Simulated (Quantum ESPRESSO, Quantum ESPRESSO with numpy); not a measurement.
# CdH2 (invented, CdI2 type): hole mobility, acoustic against temperature, fitted and tested on a withheld row

System: CdH2 (invented, CdI2 type), 1 Cd and 2 H in the cell, space group P-3m1. Cell as run: a = 3.170, b = 3.170, c = 5.156 Å, angles 90.0, 90.0, 120.0°, 3 atoms. From the study “What limits the mobility in CdH2 (invented, CdI2 type)”.

Method: DFT PBE, scalar-relativistic, plane waves, SG15 norm-conserving pseudopotentials (Quantum ESPRESSO 7.5). Settings shared by all rows: cutoff 60 Ry, fixed occupations. The continuum model cannot tell whether a carrier traps itself on a few atoms, as holes do in many halides and oxides. Two models stand side by side: the polaron model dresses the carrier and counts polar modes alone, while the relaxation-time model keeps the bare mass and adds acoustic and impurity scattering, so their mobilities need not agree. Hellwarth's formula also reads low where kT is well under the phonon energy, by about 3kT/2ħω. These are closed-form models on parabolic, isotropic bands, good for trends.

Models at n = N_ionised = 1e16 cm^-3; no intervalley or optical deformation scattering.

Computed values, one withheld:

```csv
temperature (K),"hole mobility, acoustic (cm²/Vs)"
100,7220
150,3930
200,2550
300,1390
400,903
500,?
700,390
```

**Question.** What hole mobility, acoustic should the row at temperature = 500 K hold? Fit a suitable law to the other rows.

**Law.** Phonon-limited mobilities often follow a power of the temperature over a limited range, a straight line of ln μ against ln T. Only rows from 200 K up are used. In symbols, ln μ = c0 + c1 ln T, with hole mobility, acoustic in cm²/Vs.

**Fit.** Least squares on 4 rows: the means are 5.88617 for ln T and 6.96318 for ln μ; the sums about the means are Sxx = 0.832076 and Sxy = -1.24722. So c1 = Sxy/Sxx = -1.4989 and c0 = 6.96318 − c1 × 5.88617 = 15.786.

```csv
temperature (K),ln T,ln μ,computed,fit,computed − fit
200,5.2983,7.8438,2550,2551.4,-1.4
300,5.7038,7.2371,1390,1389.3,0.7
400,5.9915,6.8057,903,902.7,0.3
700,6.5511,5.9661,390,390.2,-0.2
```

The exponent is c1 = -1.5, so μ goes as T^-1.5 over this range. This recovers the T^(−3/2) law that the deformation-potential formula has built in.

**Prediction.** At temperature = 500 K, ln T = 6.2146, the fit gives ln μ = 6.4709, so the law predicts 646.1 cm²/Vs. The computed value is 646 cm²/Vs, within one unit of its last digit of the prediction. The row lies between fitted rows, so this is an interpolation.

Measured cost of this study's runs, whether or not they are used above (PBE, CdH2, 3 atoms, cutoff 60 Ry), on shared hosts:

| program | run | k-mesh | dense mesh | hardware | runs | wall time |
| --- | --- | --- | --- | --- | --- | --- |
| Quantum ESPRESSO's pw.x | SCF | 6×6×4 | – | 4 MPI ranks of Arm Neoverse V1 | 1 | 4 s |
| Quantum ESPRESSO's pw.x | cell relaxation | 9×9×4 | – | 4 MPI ranks of Arm Neoverse V1 | 1 | 1.8 min |
| Quantum ESPRESSO's pw.x | SCF | 9×9×4 | – | 4 MPI ranks of Arm Neoverse V1 | 1 | 6.5 s |
| Quantum ESPRESSO's pw.x | states at fixed density | 18×18×8 | 18×18×8 | 4 MPI ranks of Arm Neoverse V1 | 1 | 27 s |
| Quantum ESPRESSO's pw.x | bands at fixed density | – | – | 4 MPI ranks of Arm Neoverse V1 | 10 | 0.96 to 11 s each |
| Quantum ESPRESSO's pw.x | relaxation of atoms | 9×9×4 | – | 4 MPI ranks of Arm Neoverse V1 | 6 | 21 to 48 s each |
| Quantum ESPRESSO's ph.x | phonons by linear response | 9×9×4 | – | 4 MPI ranks of Arm Neoverse V1 | 1 | 2.5 min |
| Quantum ESPRESSO's dynmat.x | zone-centre modes, IR and Raman | 9×9×4 | – | 1 thread of Arm Neoverse V1 | 3 | 0.45 to 0.46 s each |

Each time is that of one step. Some steps read the files of earlier runs, which need not all be listed here.

[Launcher and loader lines and one remark on files are left out of these logs.]

[Logs are printed without paths, hosts, clocks, repeated set-up lines and the standing remarks that a program may print on its own settings, such as how far it seeks lower states.]

[Hosts, paths, dates, database ids (printed as entryN), source tags and the programs' standing remarks are cut or masked in the printed files.]
